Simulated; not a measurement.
# Thickness series of a TaC/SiC/TaN junction, part 6 of 7

Wanted: T(E), the conductance and its decay constant for TaC/SiC/TaN. The lower electrode is TaC rock salt(001), the upper one TaN rock salt(001); the barrier is SiC zinc blende(001) (Si and Si faces). In the first transport cell, after relaxation, the nearest pair of electrode and barrier is Ta–Si at 2.76 Å, at a slant, at the lower face and Ta–Si at 2.85 Å, at a slant, at the upper one. All share a net of side 3.097 Å, which strains the lower electrode by -2.2 %, the upper one by -0.9 % and the barrier by +0.0 %, against typed lattice constants near PBE's. The first steps treat the bulk electrodes alone.

PBE DFT, plane waves, PAW files (the session's first sound run).

So far, transmission at the Fermi level (a spin, zone mean): step 5 (transmission over a wide range of energy) 0.00290; step 6 (53 atoms, atomic planes in the barrier 5, gap between the …) 0.0563; step 7 (55 atoms, atomic planes in the barrier 7, gap between the …) 0.00890.

### 10. Conductance on a fine mesh, 61 atoms

Level of this step: PBE DFT, plane waves, PAW files; ballistic transmission by layer matching between semi-infinite leads.

System of this step: TaC/SiC/TaN. The cell holds 61 atoms: 18 C, 24 Ta, 7 Si and 12 N. Cell: a = 3.097 Å, b = 3.097 Å, c = 81.254 Å, α = 90.0°, β = 90.0°, γ = 90.0°. Regions: left electrode, 24 atoms (12 C and 12 Ta); barrier, 13 atoms (7 Si and 6 C); right electrode, 24 atoms (12 N and 12 Ta). Vacuum lies along c.

Barrier layers are added or taken out in the middle, and the relaxed faces stay.

Input file input.yaml:

```yaml
crystal:
  lattice:
    - [3.097, 0.0, 0.0]
    - [0.0, 3.097, 0.0]
    - [0.0, 0.0, 81.2539053002]
  atoms:
    - { symbol: C, position: [0.5, 0.5, 0.0861497053] }
    - { symbol: Ta, position: [0.0, 0.0, 0.0861497053] }
    - { symbol: C, position: [0.0, 0.0, 0.1138985581] }
    - { symbol: Ta, position: [0.5, 0.5, 0.1138985581] }
    - { symbol: C, position: [0.5, 0.5, 0.1416474108] }
    - { symbol: Ta, position: [0.0, 0.0, 0.1416474108] }
    - { symbol: C, position: [0.0, 0.0, 0.1693962636] }
    - { symbol: Ta, position: [0.5, 0.5, 0.1693962636] }
    - { symbol: C, position: [0.5, 0.5, 0.1971451163] }
    - { symbol: Ta, position: [0.0, 0.0, 0.1971451163] }
    - { symbol: C, position: [0.0, 0.0, 0.2248939691] }
    - { symbol: Ta, position: [0.5, 0.5, 0.2248939691] }
    - { symbol: C, position: [0.5, 0.5, 0.2526428218] }
    - { symbol: Ta, position: [0.0, 0.0, 0.2526428218] }
    - { symbol: C, position: [0.0, 0.0, 0.2803916745] }
    - { symbol: Ta, position: [0.5, 0.5, 0.2803916745] }
    - { symbol: C, position: [0.5, 0.5, 0.3081405273] }
    - { symbol: Ta, position: [0.0, 0.0, 0.3081405273] }
    - { symbol: C, position: [0.0, 0.0, 0.33588938] }
    - { symbol: Ta, position: [0.5, 0.5, 0.33588938] }
    - { symbol: C, position: [0.5, 0.5, 0.3636382328] }
    - { symbol: Ta, position: [0.0, 0.0, 0.3636382328] }
    - { symbol: C, position: [0.0, 0.0, 0.3911976048] }
    - { symbol: Ta, position: [0.5, 0.5, 0.3916253563] }
    - { symbol: Si, position: [0.5, 0.0, 0.4197742253] }
    - { symbol: C, position: [0.0, 0.0, 0.4331352883] }
    - { symbol: Si, position: [0.0, 0.5, 0.4465324863] }
    - { symbol: C, position: [0.5, 0.5, 0.4600327569] }
    - { symbol: Si, position: [0.5, 0.0, 0.4734938897] }
    - { symbol: C, position: [0.0, 0.0, 0.4869867529] }
    - { symbol: Si, position: [0.0, 0.5, 0.5004478856] }
    - { symbol: C, position: [0.5, 0.5, 0.5139407488] }
    - { symbol: Si, position: [0.5, 0.0, 0.5274018816] }
    - { symbol: C, position: [0.0, 0.0, 0.5408947448] }
    - { symbol: Si, position: [0.0, 0.5, 0.554329721] }
    - { symbol: C, position: [0.5, 0.5, 0.5677351471] }
    - { symbol: Si, position: [0.5, 0.0, 0.5815779284] }
    - { symbol: "N", position: [0.0, 0.0, 0.6163968022] }
    - { symbol: Ta, position: [0.5, 0.5, 0.6110930094] }
    - { symbol: "N", position: [0.5, 0.5, 0.6410749558] }
    - { symbol: Ta, position: [0.0, 0.0, 0.6410749558] }
    - { symbol: "N", position: [0.0, 0.0, 0.6683524896] }
    - { symbol: Ta, position: [0.5, 0.5, 0.6683524896] }
    - { symbol: "N", position: [0.5, 0.5, 0.6956300235] }
    - { symbol: Ta, position: [0.0, 0.0, 0.6956300235] }
    - { symbol: "N", position: [0.0, 0.0, 0.7229075574] }
    - { symbol: Ta, position: [0.5, 0.5, 0.7229075574] }
    - { symbol: "N", position: [0.5, 0.5, 0.7501850913] }
    - { symbol: Ta, position: [0.0, 0.0, 0.7501850913] }
    - { symbol: "N", position: [0.0, 0.0, 0.7774626252] }
    - { symbol: Ta, position: [0.5, 0.5, 0.7774626252] }
    - { symbol: "N", position: [0.5, 0.5, 0.8047401591] }
    - { symbol: Ta, position: [0.0, 0.0, 0.8047401591] }
    - { symbol: "N", position: [0.0, 0.0, 0.832017693] }
    - { symbol: Ta, position: [0.5, 0.5, 0.832017693] }
    - { symbol: "N", position: [0.5, 0.5, 0.8592952269] }
    - { symbol: Ta, position: [0.0, 0.0, 0.8592952269] }
    - { symbol: "N", position: [0.0, 0.0, 0.8865727608] }
    - { symbol: Ta, position: [0.5, 0.5, 0.8865727608] }
    - { symbol: "N", position: [0.5, 0.5, 0.9138502947] }
    - { symbol: Ta, position: [0.0, 0.0, 0.9138502947] }
kpoints:
  mp_grid: { grid: [10, 10, 1] }
scf:
  occupations: { method: fermi_dirac, width: 0.1 }
  max_iter: 150
hamiltonian:
  xc: pbe
output:
  transmission:
    kmesh: [26, 26]
    e_range: [-0.26, 0.27]
    de: 0.0375
    leads: [[10, 12], [49, 51]]
```

On the command line:

```
dft run input.yaml --threads 4 --pin off --max-ram 12288MiB --backend cpu --events-out ev --progress --plain --runs-dir out
```

Numbers of over 12 decimals in the logs are rounded to 6 here.

Log:

```text
Engine: dft, aarch64-unknown-linux-gnu
Pseudopotentials: kind: paw
Pseudopotential: C, paw, valence charge 4, recommended cutoff 420 eV (normal), C.paw
Pseudopotential: Ta, paw, valence charge 13, recommended cutoff 420 eV (normal), Ta.paw
Pseudopotential: Si, paw, valence charge 4, recommended cutoff 420 eV (normal), Si.paw
Pseudopotential: N, paw, valence charge 5, recommended cutoff 420 eV (normal), N.paw
Functional definition: PBE
  parameter kappa = 0.804
  parameter beta = 0.066725
  exchange = pbe_x(kappa = kappa, mu = beta*pi^2/3)
  correlation = pbe_c(beta = beta)
Crystal: 61 atoms, lattice volume = 779.339 Å³
Basis set: ecut = 420 eV, 15375 PW (Γ)
Bands: 297, of which v1, the nominal top of the filled ones, is band 236 counted from 1 (235 counted from 0)
Symmetry: 4 space group operations
Space group: Pmm2 (ITA 25), of the structure as read, at distance tolerance 9.2e-5 Å
k-points: 36 of 100
Non-local potential: C, projectors of the file, l = 0: 2, l = 1: 2, l = 2: 1
Non-local potential: Ta, projectors of the file, l = 0: 3, l = 1: 2, l = 2: 2, l = 3: 1
Non-local potential: Si, projectors of the file, l = 0: 2, l = 1: 2, l = 2: 2
Non-local potential: N, projectors of the file, l = 0: 2, l = 1: 2, l = 2: 1
PAW form: soft (Blöchl's): semilocal exchange-correlation on the pseudo side does not see the compensation charge
PAW one-centre angular grid: C, 110 points (default); XC on 64 Gauss nodes
PAW one-centre angular grid: Ta, 590 points (default); XC on 64 Gauss nodes
PAW one-centre angular grid: Si, 110 points (default); XC on 64 Gauss nodes
PAW one-centre angular grid: N, 110 points (default); XC on 64 Gauss nodes
Initial density: superposition of atomic densities (neutral atoms: chi_scale 0, normalization atom), corrected by the library's trained network
Initial wavefunctions: pseudopotential atomic-orbital guess
Functional: x = pbe(κ = 0.804, μ = 0.219515), c = pbe(β = 0.066725)
SCF iter   1: F=—  HF=-251981.860668 eV  |F-HF|=—  |Δ(HF+E_count)|=         —  Δρ=8.02e-3  dr2=2.16e2  ethr=1.77e-3  ⟨swp⟩=8.1  Hψ=51856  notcnv=0  defer=133
preconditioner: auto → LDOS  [metal: Δε(μ)=0.004 eV  Ē_g=9.091 eV  σ=0.100 eV  W_gap=0.01  n_scr=220 (ndim 8)  ℏωp=22.3 eV  f_vac=0.131  D(μ)=19.87/eV (n_scr^D=130)  β→1.0]
SCF iter   2: F=—  HF=-251981.512332 eV  |F-HF|=—  |Δ(HF+E_count)|=   3.48e-1  Δρ=2.29e-3  dr2=6.13e-1  ethr=1.77e-3  ⟨swp⟩=2.4  Hψ=13141  notcnv=0  defer=92
SCF iter   3: F=—  HF=-251981.529005 eV  |F-HF|=—  |Δ(HF+E_count)|=   1.67e-2  Δρ=1.78e-3  dr2=1.99e-1  ethr=1.30e-4  ⟨swp⟩=3.6  Hψ=20482  notcnv=0  defer=145
SCF iter   4: F=—  HF=-251981.498788 eV  |F-HF|=—  |Δ(HF+E_count)|=   3.02e-2  Δρ=5.54e-4  dr2=1.83e-2  ethr=4.22e-5  ⟨swp⟩=3.2  Hψ=20440  notcnv=0  defer=137
SCF iter   5: F=—  HF=-251981.496757 eV  |F-HF|=—  |Δ(HF+E_count)|=   2.03e-3  Δρ=1.69e-4  dr2=2.53e-3  ethr=3.88e-6  ⟨swp⟩=2.9  Hψ=16502  notcnv=0  defer=138
SCF iter   6: F=—  HF=-251981.496694 eV  |F-HF|=—  |Δ(HF+E_count)|=   6.32e-5  Δρ=7.22e-5  dr2=4.10e-4  ethr=5.36e-7  ⟨swp⟩=2.2  Hψ=14519  notcnv=0  defer=138
SCF iter   7: F=—  HF=-251981.496691 eV  |F-HF|=—  |Δ(HF+E_count)|=   3.03e-6  Δρ=3.26e-5  dr2=8.51e-5  ethr=8.68e-8  ⟨swp⟩=2.3  Hψ=14390  notcnv=0  defer=138
SCF iter   8: F=—  HF=-251981.497972 eV  |F-HF|=—  |Δ(HF+E_count)|=   1.28e-3  Δρ=1.36e-5  dr2=1.47e-5  ethr=1.80e-8  ⟨swp⟩=2.1  Hψ=14435  notcnv=0  defer=130
SCF iter   9: F=—  HF=-251981.497973 eV  |F-HF|=—  |Δ(HF+E_count)|=   2.00e-7  Δρ=7.49e-6  dr2=3.00e-6  ethr=3.12e-9  ⟨swp⟩=2.5  Hψ=15482  notcnv=0  defer=130
SCF iter  10: F=—  HF=-251981.497972 eV  |F-HF|=—  |Δ(HF+E_count)|=   1.87e-7  Δρ=3.40e-6  dr2=5.78e-7  ethr=6.35e-10  ⟨swp⟩=2.8  Hψ=15367  notcnv=0  defer=130
SCF iter  11: F=—  HF=-251981.497972 eV  |F-HF|=—  |Δ(HF+E_count)|=   2.59e-8  Δρ=1.61e-6  dr2=2.04e-7  ethr=1.22e-10  ⟨swp⟩=2.3  Hψ=15060  notcnv=0  defer=130
```

Run time: 10 min. Hardware: 4 threads of Arm Neoverse V1, shared host; peak memory 7.9 GiB.

Residual by cycle:

cycle, log10 residual and a bar from the least value:
```
        1        2.3 ##############################
        2       -0.2 ######################
        3       -0.7 ####################
        4       -1.7 ################
        5       -2.6 ##############
        6       -3.4 ###########
        7       -4.1 #########
        8       -4.8 ######
        9       -5.5 ####
       10       -6.2 ##
       11       -6.7
```

The run was cut off at its time limit.

After 11 cycles the residual stands at 2.0e-7.

### 11. Conductance on a fine mesh, 63 atoms

System of this step: TaC/SiC/TaN. The cell holds 63 atoms: 19 C, 24 Ta, 8 Si and 12 N. Its edges and angles: a = 3.097 Å, b = 3.097 Å, c = 83.444 Å, α = 90.0°, β = 90.0°, γ = 90.0°. Regions: left electrode, 24 atoms (12 C and 12 Ta); barrier, 15 atoms (8 Si and 7 C); right electrode, 24 atoms (12 N and 12 Ta). Vacuum lies along c.

Barrier layers are added or taken out in the middle, and the relaxed faces stay.

Input file input.yaml:

```yaml
crystal:
  lattice:
    - [3.097, 0.0, 0.0]
    - [0.0, 3.097, 0.0]
    - [0.0, 0.0, 83.4440227369]
  atoms:
    - { symbol: C, position: [0.5, 0.5, 0.0838885731] }
    - { symbol: Ta, position: [0.0, 0.0, 0.0838885731] }
    - { symbol: C, position: [0.0, 0.0, 0.1109091143] }
    - { symbol: Ta, position: [0.5, 0.5, 0.1109091143] }
    - { symbol: C, position: [0.5, 0.5, 0.1379296555] }
    - { symbol: Ta, position: [0.0, 0.0, 0.1379296555] }
    - { symbol: C, position: [0.0, 0.0, 0.1649501966] }
    - { symbol: Ta, position: [0.5, 0.5, 0.1649501966] }
    - { symbol: C, position: [0.5, 0.5, 0.1919707378] }
    - { symbol: Ta, position: [0.0, 0.0, 0.1919707378] }
    - { symbol: C, position: [0.0, 0.0, 0.218991279] }
    - { symbol: Ta, position: [0.5, 0.5, 0.218991279] }
    - { symbol: C, position: [0.5, 0.5, 0.2460118202] }
    - { symbol: Ta, position: [0.0, 0.0, 0.2460118202] }
    - { symbol: C, position: [0.0, 0.0, 0.2730323614] }
    - { symbol: Ta, position: [0.5, 0.5, 0.2730323614] }
    - { symbol: C, position: [0.5, 0.5, 0.3000529026] }
    - { symbol: Ta, position: [0.0, 0.0, 0.3000529026] }
    - { symbol: C, position: [0.0, 0.0, 0.3270734437] }
    - { symbol: Ta, position: [0.5, 0.5, 0.3270734437] }
    - { symbol: C, position: [0.5, 0.5, 0.3540939849] }
    - { symbol: Ta, position: [0.0, 0.0, 0.3540939849] }
    - { symbol: C, position: [0.0, 0.0, 0.3809300186] }
    - { symbol: Ta, position: [0.5, 0.5, 0.3813465431] }
    - { symbol: Si, position: [0.5, 0.0, 0.4087566015] }
    - { symbol: C, position: [0.0, 0.0, 0.4217669828] }
    - { symbol: Si, position: [0.0, 0.5, 0.4348125506] }
    - { symbol: C, position: [0.5, 0.5, 0.4479584857] }
    - { symbol: Si, position: [0.5, 0.0, 0.4610663102] }
    - { symbol: C, position: [0.0, 0.0, 0.4742050323] }
    - { symbol: Si, position: [0.0, 0.5, 0.4873128569] }
    - { symbol: C, position: [0.5, 0.5, 0.500451579] }
    - { symbol: Si, position: [0.5, 0.0, 0.5135594035] }
    - { symbol: C, position: [0.0, 0.0, 0.5266981257] }
    - { symbol: Si, position: [0.0, 0.5, 0.5398059502] }
    - { symbol: C, position: [0.5, 0.5, 0.5529446723] }
    - { symbol: Si, position: [0.5, 0.0, 0.5660270268] }
    - { symbol: C, position: [0.0, 0.0, 0.5790806067] }
    - { symbol: Si, position: [0.0, 0.5, 0.5925600628] }
    - { symbol: "N", position: [0.5, 0.5, 0.6264650615] }
    - { symbol: Ta, position: [0.0, 0.0, 0.6213004748] }
    - { symbol: "N", position: [0.0, 0.0, 0.6504954987] }
    - { symbol: Ta, position: [0.5, 0.5, 0.6504954987] }
    - { symbol: "N", position: [0.5, 0.5, 0.6770570915] }
    - { symbol: Ta, position: [0.0, 0.0, 0.6770570915] }
    - { symbol: "N", position: [0.0, 0.0, 0.7036186843] }
    - { symbol: Ta, position: [0.5, 0.5, 0.7036186843] }
    - { symbol: "N", position: [0.5, 0.5, 0.7301802771] }
    - { symbol: Ta, position: [0.0, 0.0, 0.7301802771] }
    - { symbol: "N", position: [0.0, 0.0, 0.75674187] }
    - { symbol: Ta, position: [0.5, 0.5, 0.75674187] }
    - { symbol: "N", position: [0.5, 0.5, 0.7833034628] }
    - { symbol: Ta, position: [0.0, 0.0, 0.7833034628] }
    - { symbol: "N", position: [0.0, 0.0, 0.8098650556] }
    - { symbol: Ta, position: [0.5, 0.5, 0.8098650556] }
    - { symbol: "N", position: [0.5, 0.5, 0.8364266484] }
    - { symbol: Ta, position: [0.0, 0.0, 0.8364266484] }
    - { symbol: "N", position: [0.0, 0.0, 0.8629882413] }
    - { symbol: Ta, position: [0.5, 0.5, 0.8629882413] }
    - { symbol: "N", position: [0.5, 0.5, 0.8895498341] }
    - { symbol: Ta, position: [0.0, 0.0, 0.8895498341] }
    - { symbol: "N", position: [0.0, 0.0, 0.9161114269] }
    - { symbol: Ta, position: [0.5, 0.5, 0.9161114269] }
kpoints:
  mp_grid: { grid: [10, 10, 1] }
scf:
  occupations: { method: fermi_dirac, width: 0.1 }
  max_iter: 150
hamiltonian:
  xc: pbe
output:
  transmission:
    kmesh: [26, 26]
    e_range: [-0.26, 0.27]
    de: 0.0375
    leads: [[10, 12], [51, 53]]
```

Log:

```text
Engine: dft, aarch64-unknown-linux-gnu
Pseudopotentials: kind: paw
Pseudopotential: C, paw, valence charge 4, recommended cutoff 420 eV (normal), C.paw
Pseudopotential: Ta, paw, valence charge 13, recommended cutoff 420 eV (normal), Ta.paw
Pseudopotential: Si, paw, valence charge 4, recommended cutoff 420 eV (normal), Si.paw
Pseudopotential: N, paw, valence charge 5, recommended cutoff 420 eV (normal), N.paw
Functional definition: PBE
  parameter kappa = 0.804
  parameter beta = 0.066725
  exchange = pbe_x(kappa = kappa, mu = beta*pi^2/3)
  correlation = pbe_c(beta = beta)
Crystal: 63 atoms, lattice volume = 800.346 Å³
Basis set: ecut = 420 eV, 15751 PW (Γ)
Bands: 303, of which v1, the nominal top of the filled ones, is band 240 counted from 1 (239 counted from 0)
Symmetry: 4 space group operations
Space group: Pmm2 (ITA 25), of the structure as read, at distance tolerance 9.3e-5 Å
k-points: 36 of 100
Non-local potential: C, projectors of the file, l = 0: 2, l = 1: 2, l = 2: 1
Non-local potential: Ta, projectors of the file, l = 0: 3, l = 1: 2, l = 2: 2, l = 3: 1
Non-local potential: Si, projectors of the file, l = 0: 2, l = 1: 2, l = 2: 2
Non-local potential: N, projectors of the file, l = 0: 2, l = 1: 2, l = 2: 1
PAW form: soft (Blöchl's): semilocal exchange-correlation on the pseudo side does not see the compensation charge
PAW one-centre angular grid: C, 110 points (default); XC on 64 Gauss nodes
PAW one-centre angular grid: Ta, 590 points (default); XC on 64 Gauss nodes
PAW one-centre angular grid: Si, 110 points (default); XC on 64 Gauss nodes
PAW one-centre angular grid: N, 110 points (default); XC on 64 Gauss nodes
Initial density: superposition of atomic densities (neutral atoms: chi_scale 0, normalization atom), corrected by the library's trained network
Initial wavefunctions: pseudopotential atomic-orbital guess
Functional: x = pbe(κ = 0.804, μ = 0.219515), c = pbe(β = 0.066725)
SCF iter   1: F=—  HF=-252869.004927 eV  |F-HF|=—  |Δ(HF+E_count)|=         —  Δρ=7.80e-3  dr2=2.10e2  ethr=1.77e-3  ⟨swp⟩=8.2  Hψ=53196  notcnv=0  defer=150
preconditioner: auto → LDOS  [metal: Δε(μ)=0.009 eV  Ē_g=9.140 eV  σ=0.100 eV  W_gap=0.02  n_scr=222 (ndim 8)  ℏωp=22.3 eV  f_vac=0.127  D(μ)=19.81/eV (n_scr^D=124)  β→1.0]
SCF iter   2: F=—  HF=-252868.671629 eV  |F-HF|=—  |Δ(HF+E_count)|=   3.33e-1  Δρ=2.28e-3  dr2=5.94e-1  ethr=1.77e-3  ⟨swp⟩=2.6  Hψ=13268  notcnv=0  defer=121
SCF iter   3: F=—  HF=-252868.689318 eV  |F-HF|=—  |Δ(HF+E_count)|=   1.77e-2  Δρ=1.86e-3  dr2=1.99e-1  ethr=1.24e-4  ⟨swp⟩=3.2  Hψ=21319  notcnv=0  defer=185
SCF iter   4: F=—  HF=-252868.659704 eV  |F-HF|=—  |Δ(HF+E_count)|=   2.96e-2  Δρ=6.17e-4  dr2=2.29e-2  ethr=4.15e-5  ⟨swp⟩=3.1  Hψ=20559  notcnv=0  defer=167
SCF iter   5: F=—  HF=-252868.656851 eV  |F-HF|=—  |Δ(HF+E_count)|=   2.85e-3  Δρ=1.91e-4  dr2=3.21e-3  ethr=4.78e-6  ⟨swp⟩=2.9  Hψ=16838  notcnv=0  defer=165
SCF iter   6: F=—  HF=-252868.656726 eV  |F-HF|=—  |Δ(HF+E_count)|=   1.24e-4  Δρ=7.90e-5  dr2=5.55e-4  ethr=6.68e-7  ⟨swp⟩=2.3  Hψ=14801  notcnv=0  defer=165
SCF iter   7: F=—  HF=-252868.656734 eV  |F-HF|=—  |Δ(HF+E_count)|=   7.57e-6  Δρ=3.68e-5  dr2=1.23e-4  ethr=1.16e-7  ⟨swp⟩=2.2  Hψ=14020  notcnv=0  defer=165
SCF iter   8: F=—  HF=-252868.656728 eV  |F-HF|=—  |Δ(HF+E_count)|=   5.91e-6  Δρ=1.49e-5  dr2=2.04e-5  ethr=2.55e-8  ⟨swp⟩=2.1  Hψ=13518  notcnv=0  defer=165
SCF iter   9: F=—  HF=-252868.658034 eV  |F-HF|=—  |Δ(HF+E_count)|=   1.31e-3  Δρ=9.80e-6  dr2=5.73e-6  ethr=4.25e-9  ⟨swp⟩=2.5  Hψ=15657  notcnv=0  defer=162
SCF iter  10: F=—  HF=-252868.658033 eV  |F-HF|=—  |Δ(HF+E_count)|=   5.58e-7  Δρ=3.98e-6  dr2=7.87e-7  ethr=1.19e-9  ⟨swp⟩=2.7  Hψ=15010  notcnv=0  defer=162
```

It took 7.1 min on 4 threads; peak memory 8.3 GiB.

Residual by cycle:

cycle, log10 residual and a bar from the least value:
```
        1        2.3 ##############################
        2       -0.2 #####################
        3       -0.7 ###################
        4       -1.6 ################
        5       -2.5 #############
        6       -3.3 ##########
        7       -3.9 ########
        8       -4.7 #####
        9       -5.2 ###
       10       -6.1
```

The run was cut off at its time limit.

After 10 cycles the residual stands at 7.9e-7.

(Continued in part 7 of 7.)

[Logs are printed without paths, hosts, clocks, repeated set-up lines and the standing remarks that a program may print on its own settings, such as how far it seeks lower states.]

[Hosts, paths, dates, database ids (printed as entryN), source tags and the programs' standing remarks are cut or masked in the printed files.]
